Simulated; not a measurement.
# LaBi (honeycomb monolayer): band gap by G0W0 on PBE, part 2 of 2

How far does one-shot GW move the PBE gap of LaBi (honeycomb monolayer)?

PBE, then G0W0 on it, plane waves, PAW. Known limits of the many-body steps: finite bands, screening cutoff and k mesh; no spin-orbit coupling in G0W0; screening cutoff under 40 eV in some runs.

So far. Step 2 (Relaxation): The program's warnings for this run: xc potential rough in thin density. Step 3 (The PBE band structure): Over mesh and path the gap is 1.267 eV, from k = (0.433, 0.133, 0.000) to k = Γ. The least direct gap found is 1.411 eV, at k = Γ. On the 3×3×1 mesh alone the same run gives 1.284 eV, so that mesh misses an edge of PBE: 1.284 − 1.267 = +0.017 eV. The program's warnings for this run: xc potential rough in thin density.

In doubt: masses and optical values from hybrid runs of this build are listed as unsure (in some of the runs), which bears on the screening that GW takes from such a start.

## Step 4: One-shot GW

G0W0 replaces the xc potential by a self-energy built once from the orbitals of the start. Levels are corrected in the window of bands that the input names, at points of the mesh.

This step: G0W0 on PBE, plane waves, PAW.

The input, input.yaml:

```yaml
crystal:
  lattice:
    - [5.4052815204, 0.0, 0.0]
    - [-2.7026407602, 4.6811111113, 0.0]
    - [0.0, 0.0, 23.2]
  atoms:
    - { symbol: La, position: [0.3333333333, 0.6666666667, 0.4995783289] }
    - { symbol: Bi, position: [0.6666666667, 0.3333333333, 0.5004216711] }
  periodic: [true, true, false]
kpoints:
  mp_grid: { grid: [3, 3, 1] }
hamiltonian:
  xc: pbe
scf:
  occupations: { method: fixed }
  convergence: { dr2_threshold: 1.0e-10 }
gw:
  n_empty_bands: 780
  ecut_chi: 70.0
  qp_bands: [v2, c2]
  qp_kpoints: band_edges
  screening: { model: contour_deformation }
```

Run with:

```bash
dft run input.yaml --threads 4 --pin off --max-ram 13824MiB --backend cpu --events-out ev --progress --plain --runs-dir out
```

Numbers of over 12 decimals in the logs are rounded to 6 here.

Output:

```text
[...]
Crystal: 2 atoms, lattice volume = 587.023 Å³
Basis set: ecut = 420 eV, 11447 PW (Γ)
Bands: 17, of which v1, the nominal top of the filled ones, is band 13 counted from 1 (12 counted from 0)
Symmetry: 6 space group operations
[...]
k-points: 3 of 9 (time reversal used)
[...]
SCF iter   1: F=—  HF=-18646.608310 eV  |F-HF|=—  |Δ(HF+E_count)|=         —  Δρ=1.25e-3  dr2=1.65e-2  ethr=1.77e-3  ⟨swp⟩=6.3  Hψ=258  notcnv=0  defer=4
[...]
SCF iter  10: F=-18646.610167 eV  HF=-18646.610167 eV  |F-HF|=6.18e-11  |Δ(HF+E_count)|=  7.24e-10  Δρ=6.46e-8  dr2=2.87e-11  ethr=1.00e-12  ⟨swp⟩=10.7  Hψ=296  notcnv=0
SCF 1 converged in 10 iterations: F = -18646.610167 eV  dr2 = 2.87e-11
[...]
G₀W₀ screening: q 1/3
[... further progress lines ...]
[...]
SCF converged after 10 iterations
Free energy (F): -18646.610167 eV
[...]
Internal energy: -18646.610167 eV  (E = F + TS)
E sigma→0 (E₀):  -18646.610167 eV
Fermi energy:    -4.022483 eV
[...]
--- Band table (eV) ---
  k-point 0: bands = [... 9 lower, -13.1875, -4.9737, -4.9737, -4.1501, -2.7383, -2.3093, -2.3093, -2.3022]
  k-point 1: bands = [... 9 lower, -12.9138, -5.1930, -4.3878, -4.3180, -2.3639, -2.3492, -2.3270, -2.3041]
  k-point 2: bands = [... 9 lower, -12.7728, -5.0062, -4.4441, -4.0225, -2.4400, -2.4205, -2.3427, -2.3244]
--- G₀W₀: contour deformation, 7 samples at zero and on the imaginary axis and 1 off it, 9 q-points, 780 empty bands' worth ---
  eigenvalues of the whole cell's RPA ε∞ on this k-mesh (on a slab, of 1 + 4πα/V) = 1.1556, 2.4349, 2.4349; static W/v taken at q = 0 is 0.603054
  gw.qp_kpoints: band_edges: 3 of 3 stored k-points solved, in 1 pass; an edge of the gap read off the rows below is read off those points alone
  `?` marks the rows in doubt; gw_qp.tsv's column doubts and the gw_qp event give each row's grounds
    ik  band        ε_KS         Σx   Σc(E_QP)       V_xc       Z   E_QP_lin       E_QP  E_QP is
     0    12     -4.9737   -14.2554     1.3120   -12.3090  0.6676    -5.6402    -5.6081  root
     0    13     -4.1501   -11.6361     0.6972   -10.2487  0.7066    -4.8639    -4.8402  root
     0    14     -2.7383    -5.3828    -4.0298   -10.1633  0.6966    -1.9491    -1.9875  root
     0    15     -2.3093   -20.0694   -12.0727   -33.9252  0.4914     0.4630    -0.5261  root ?
     1    12     -4.3878   -11.8534     0.6950   -10.4592  0.6934    -5.1135    -5.0869  root
     1    13     -4.3180   -14.6703     0.7870   -13.3369  0.6909    -4.8793    -4.8644  root
     1    14     -2.3639   -11.7251    -7.2356   -20.3981  0.5902    -0.5880    -0.9264  root ?
     1    15     -2.3492   -19.5998   -11.6714   -33.0567  0.4988     0.3853    -0.5638  root ?
     2    12     -4.4441   -12.1120     0.7033   -10.7188  0.6886    -5.1606    -5.1339  root
     2    13     -4.0225   -13.5748     0.8830   -12.0239  0.7085    -4.7120    -4.6905  root
     2    14     -2.4400    -7.8531    -3.9457   -12.5263  0.6766    -1.6773    -1.7125  root
     2    15     -2.4205    -7.9805    -4.1225   -12.8760  0.6706    -1.6049    -1.6475  root
```

The job ended after 5 min (4 threads of Arm Neoverse V1, shared host; peak memory 8.5 GiB; 19 min of CPU time).

Numbers from this step:

```yaml
bands_summed: 793
plane_waves_in_the_screening_matrix: 799
q_points_in_the_mesh: 9
g0w0_gap_over_the_corrected_points: 2.703 eV
k_of_the_valence_top: 0.3333, 0.3333, 0
k_of_the_conduction_bottom: 0, 0, 0
starting_gap_on_the_mesh: 1.284 eV
z_at_the_valence_top: 0.7085
z_at_the_conduction_bottom: 0.6966
least_direct_g0w0_gap_over_the_corrected_points: 2.853 eV
```

Over all 3 irreducible mesh points the G0W0 gap is 2.703 eV, from k = (0.333, 0.333, 0.000) to k = Γ. The PBE gap of this run on the mesh is 1.284 eV. The two states that bound the G0W0 gap lie that far apart at the start, so the correction of the gap is 2.703 − 1.284 = +1.419 eV. The program marks 3 of the 12 corrected levels as in doubt (Z under floor, energies apart, Σc rises), neither edge state among them.

Labels follow the order of the start: v1 is the top filled band, c1 the lowest empty one; levels that stay degenerate share a row, the window can cut a multiplet, doubted levels are not marked in this list, bands outside the window were not corrected, and the list may be a part of the corrected levels. The levels before and after the correction (eV, zero at the valence-band top of each column):

```
           conduction bottom  valence top
Kohn-Sham               1.28         0.00
     G0W0               2.70         0.00
```

```
                        level  occupation  energy (eV)
Kohn-Sham                Γ v2           2       -0.951
Kohn-Sham                Γ v1           2       -0.128
Kohn-Sham                Γ c1           0        1.284
Kohn-Sham                Γ c2           0        1.713
Kohn-Sham  (0.333 0.333 0) v2           2       -0.422
Kohn-Sham  (0.333 0.333 0) v1           2        0.000
Kohn-Sham  (0.333 0.333 0) c1           0        1.583
Kohn-Sham  (0.333 0.333 0) c2           0        1.602
     G0W0                Γ v2           2       -0.918
     G0W0                Γ v1           2       -0.150
     G0W0                Γ c1           0        2.703
     G0W0                Γ c2           0        4.164
     G0W0  (0.333 0.333 0) v2           2       -0.443
     G0W0  (0.333 0.333 0) v1           2        0.000
     G0W0  (0.333 0.333 0) c1           0        2.978
     G0W0  (0.333 0.333 0) c2           0        3.043
```

The parts of the quasiparticle energy for the two states that bound the G0W0 gap, in eV on the run's own scale (QP = start + Σx + Σc − Vxc, with Σc at the quasiparticle energy):

```
             edge                      k  band   start       Σx      Σc      Vxc      Z      QP
      valence top  (0.333, 0.333, 0.000)    13  −4.022  −13.575   0.883  −12.024  0.709  −4.691
conduction bottom                      Γ    14  −2.738   −5.383  −4.030  −10.163  0.697  −1.988
```

## Step 5: Spin-orbit coupling in PBE

This run has two-component orbitals with spin-orbit coupling.

This step: DFT, PBE with spin-orbit coupling, plane waves, PAW.

input.yaml, the sections that differ from step 4:

```yaml
kpoints:
  mp_grid: { grid: [6, 6, 1] }
  band_path:
    path:
      - [0, 0, 0]
      - [0.5, 0, 0]
      - [0.3333333333333, 0.3333333333333, 0]
      - [0, 0, 0]
    npoints: 10
scf:
  occupations: { method: fermi_dirac, width: 0.02 }
  n_extra_bands: 8
magnetization:
  noncollinear: true
  spin_orbit: true
output:
  eigenvalues: true
  forces: true
  stress: true
# crystal, hamiltonian: as in step 4
# gw: removed
```

Output:

```text
[...]
non-collinear run that drives no moment, with spin-orbit: no starting moment large enough to seed its density (crystal.atoms[].spin), no starting occupations that ask for one, no magnetisation constraint and no magnetic field, so the semilocal B_xc is pinned to zero
Crystal: 2 atoms, lattice volume = 587.023 Å³
Basis set: ecut = 420 eV, 11447 PW (Γ), exchange–correlation on 80×80×320 points (8 copies of the dense FFT grid, shifted against one another)
Bands: 34, of which v1, the nominal top of the filled ones, is band 26 counted from 1 (25 counted from 0)
Symmetry: 6 space group operations + 6 with time reversal
[...]
k-points: 7 of 36 (time reversal used)
Projection manifold: j_resolved (fully-relativistic pseudo-atomic orbitals)
[...]
SCF iter   1: F=—  HF=-18694.663663 eV  |F-HF|=—  |Δ(HF+E_count)|=         —  Δρ=1.20e-2  dr2=2.83e0  dr2_m=0.00e0 (ungated)  ethr=3.10e-3  |M|=0.00e0 ∫|m|=0.00e0 μB  |m|>n=0.0e0 m-floor=0.0e0 τ_xc=0.0e0  β_m=0.30  ⟨swp⟩=10.9  Hψ=1666  notcnv=0
[...]
spin=Noncollinear: Resta preconditioning applied to the charge; magnetization (m_x, m_y, m_z) channels mix plain (no charge-response kernel on spin).
SCF iter   2: F=—  HF=-18694.088740 eV  |F-HF|=—  |Δ(HF+E_count)|=   5.75e-1  Δρ=7.71e-3  dr2=1.14e0  dr2_m=0.00e0 (ungated)  ethr=3.10e-3  |M|=0.00e0 ∫|m|=0.00e0 μB  |m|>n=0.0e0 m-floor=0.0e0 τ_xc=0.0e0  β_m=0.53  ⟨swp⟩=5.1  Hψ=554  notcnv=0  defer=3
[...]
SCF iter  10: F=-18693.759552 eV  HF=-18693.759552 eV  |F-HF|=5.65e-9  |Δ(HF+E_count)|=   1.49e-7  Δρ=1.02e-6  dr2=1.51e-8  dr2_m=0.00e0 (ungated)  ethr=3.85e-10  |M|=0.00e0 ∫|m|=0.00e0 μB  |m|>n=0.0e0 m-floor=0.0e0 τ_xc=0.0e0  ⟨swp⟩=36.1  Hψ=2297  notcnv=0
SCF 1 converged in 10 iterations: F = -18693.759552 eV  dr2 = 1.51e-8
[...]
SCF converged after 10 iterations
Magnetization: |M| = 0.0000 μB,  M = (+0.0000, +0.0000, +0.0000) μB
Absolute magnetization: 0.0000 μB (∫|m|)
  site 0: m = (+0.0000, +0.0000, +0.0000) μB, |m| = 0.0000 μB  (R = 1.29 Å)
  site 1: m = (+0.0000, +0.0000, +0.0000) μB, |m| = 0.0000 μB  (R = 1.29 Å)
Free energy (F): -18693.759552 eV
[...]
Internal energy: -18693.759552 eV  (E = F + TS)
E sigma→0 (E₀):  -18693.759552 eV
Fermi energy:    -3.230025 eV
[...]
--- Forces (eV/Å), atoms counted from 1 ---
  atom   1  La     0.00000000     0.00000000     0.00114783
  atom   2  Bi     0.00000000     0.00000000    -0.00115072
  max |Σ_I F_I| component: 2.89e-6 eV/Å
--- 2D stress c σ (N/m, compression-positive) ---
       -0.051240       0.000000       0.000000
        0.000000      -0.051240       0.000000
        0.000000       0.000000       0.000000
  P = ½ c Tr σ = -0.0512 N/m
--- Band table (eV; the first three rows and the last of 7) ---
  k-point 0: bands = [... 22 lower, -4.6201, -4.6201, -3.9841, -3.9841, -2.7279, -2.7279, -2.3736, -2.3736, ... 4 higher]
  k-point 1: bands = [... 22 lower, -4.5931, -4.5910, -4.0559, -4.0522, -2.5810, -2.5794, -2.3897, -2.3895, ... 4 higher]
  k-point 2: bands = [... 22 lower, -4.4517, -4.4460, -4.0108, -4.0104, -2.4071, -2.4058, -2.3713, -2.3701, ... 4 higher]
  k-point 6: bands = [... 22 lower, -4.6094, -4.2375, -3.8995, -3.7351, -2.4760, -2.4473, -2.4099, -2.4065, ... 4 higher]
```

Run time: 40 s. Hardware: 4 threads; peak memory 2.2 GiB; 2.6 min of CPU time.

This step gave:

```yaml
filled_bands: 26
gap: 1.007 eV
valence_top_at: K
conduction_bottom_at: Γ
least_direct_gap: 1.256 eV
cell_height: 23.2 Å
thickness_between_outer_atoms: 0.01957 Å
ionisation_potential_top_face: 3.762 eV
electron_affinity_top_face: 2.755 eV
```

Over mesh and path the gap is 1.007 eV, from k = (0.333, 0.333, 0.000) to k = Γ. The least direct gap found is 1.256 eV, at k = Γ. PBE+SOC against PBE: 1.007 − 1.267 = −0.260 eV. The runs also differ in mesh (3×3×1 and 6×6×1), and the valence top lies at another k point, so how much of this comes from spin-orbit coupling alone is not known.

## Step 6: Side by side

Each gap is the least one over the points named; times are wall times on shared hosts, not benchmarks. A G0W0 time includes the run's own self-consistent start. Rows marked * are further runs, not shown as steps, whose inputs differ from the G0W0 step on the same start in the columns given; solver thresholds can differ too.

```
    level   mesh       files, cutoff  bands summed, screening                         points  gap (eV)             valence top  conduction bottom  least direct gap (eV)     time
      PBE  3×3×1  soft_2 PAW, 420 eV                        -                  mesh and path     1.267   (0.433, 0.133, 0.000)                  Γ                  1.411    5.2 s
  PBE+SOC  6×6×1  soft_2 PAW, 420 eV                        -                  mesh and path     1.007   (0.333, 0.333, 0.000)                  Γ                  1.256     40 s
G0W0@PBE*  3×3×1  soft_2 PAW, 420 eV               141, 21 eV  all 3 irreducible mesh points     2.551   (0.333, 0.333, 0.000)                  Γ                  2.776     13 s
G0W0@PBE*  3×3×1  soft_2 PAW, 420 eV               375, 42 eV  all 3 irreducible mesh points     2.627   (0.333, 0.333, 0.000)                  Γ                  2.816     62 s
 G0W0@PBE  3×3×1  soft_2 PAW, 420 eV               793, 70 eV  all 3 irreducible mesh points     2.703   (0.333, 0.333, 0.000)                  Γ                  2.853    5 min
G0W0@PBE*  3×3×1  soft_2 PAW, 420 eV             1447, 105 eV  all 3 irreducible mesh points     2.753   (0.333, 0.333, 0.000)                  Γ                  2.878   14 min
G0W0@PBE*  6×6×1  soft_2 PAW, 420 eV               375, 42 eV  all 7 irreducible mesh points     2.277  (0.000, -0.500, 0.000)                  Γ                  2.789  3.4 min
```

## Step 7: Summary of results

```json
{"PBE gap over mesh and path": "1.267 eV, from k = (0.433, 0.133, 0.000) to k = Γ", "G0W0@PBE gap over all 3 irreducible mesh points": "2.703 eV, from k = (0.333, 0.333, 0.000) to k = Γ", "PBE+SOC gap over mesh and path": "1.007 eV", "GW settings": "3×3×1 mesh, 780 empty bands, screening to 70 eV", "known limits": "finite bands, screening cutoff and k mesh; no spin-orbit coupling in G0W0; screening cutoff under 40 eV in some runs"}
```

In words: Over all 3 irreducible mesh points the G0W0 gap is 2.703 eV, from k = (0.333, 0.333, 0.000) to k = Γ. The PBE gap of this run on the mesh is 1.284 eV. The two states that bound the G0W0 gap lie that far apart at the start, so the correction of the gap is 2.703 − 1.284 = +1.419 eV. The valence state moves by −4.691 − (−4.022) = −0.669 eV and the conduction state by −1.988 − (−2.738) = +0.750 eV, on the run's own scale; with 141 bands the edge states move by −0.242 and +1.025 eV, so the split between the edges depends on the bands and cutoff. Over mesh and path, PBE puts the valence top at k = (0.433, 0.133, 0.000), where no G0W0 correction was computed. The G0W0 gap over the whole zone is therefore not known from this run; at its settings it can only be equal to or under the 2.703 eV found, and no correction is carried over from another point. For the start itself the gap is 1.267 eV over mesh and path and 1.284 eV on the mesh of the G0W0 run. From 141 bands and 21 eV to 1447 bands and 105 eV the gap moves by 2.753 − 2.551 = +0.202 eV (rung by rung 2.551, 2.627, 2.703, 2.753 eV); bands and screening cutoff rise together, so their parts are not told apart. A line in one over the bands through the two highest rungs gives 2.753 + (2.753 − 2.703) × 793 / (1447 − 793) = 2.814 eV, and through the pair below 2.703 + (2.703 − 2.627) × 375 / (793 − 375) = 2.771 eV. The two differ by 0.043 eV, not under the 0.030 eV asked, so the law does not hold well over these rungs and the limit is not known. With the 6×6×1 mesh in place of the 3×3×1 mesh and all else as in the G0W0@PBE row with 375 bands, the gap differs by 2.277 − 2.627 = −0.350 eV, and that of the start by 1.267 − 1.284 = −0.017 eV; an edge lies at another k point, so this need not be the shift of one pair of states. G0W0 on other starts in this series, not shown as steps and not all at these settings: 2.716 eV on HSE06 (3×3×1, soft_2 PAW, 375 bands, 42 eV). PBE+SOC against PBE: 1.007 − 1.267 = −0.260 eV. The runs also differ in mesh (3×3×1 and 6×6×1), and the valence top lies at another k point, so how much of this comes from spin-orbit coupling alone is not known. What spin-orbit coupling does to the G0W0 levels was not computed, so no sum with the G0W0 gap is formed. For the G0W0 step: the program marks 3 of the 12 corrected levels as in doubt (Z under floor, energies apart, Σc rises), neither edge state among them. The G0W0 runs are scalar-relativistic. The cell holds La; where the f levels lie against the gap was not analysed here. G0W0 is shown with one set of atomic data (soft_2 PAW), so the error from the files is not known here. A screening cutoff under 40 eV is crude: G0W0@PBE with 141 bands at 21 eV.

[Paths, hosts, dates, memory and timing lines, banners, echoed tables and standing remarks are left out of the program output.]

[Logs are printed without paths, hosts, clocks, repeated set-up lines and the standing remarks that a program may print on its own settings, such as how far it seeks lower states.]

[Runs of the session that timed out or met a known fault of the program may be left out.]

[Cells called generated may have been cut or substituted from an entry of the Crystallography Open Database or the Materials Project.]

[Hosts, paths, dates, database ids (printed as entryN), source tags and the programs' standing remarks are cut or masked in the printed files.]
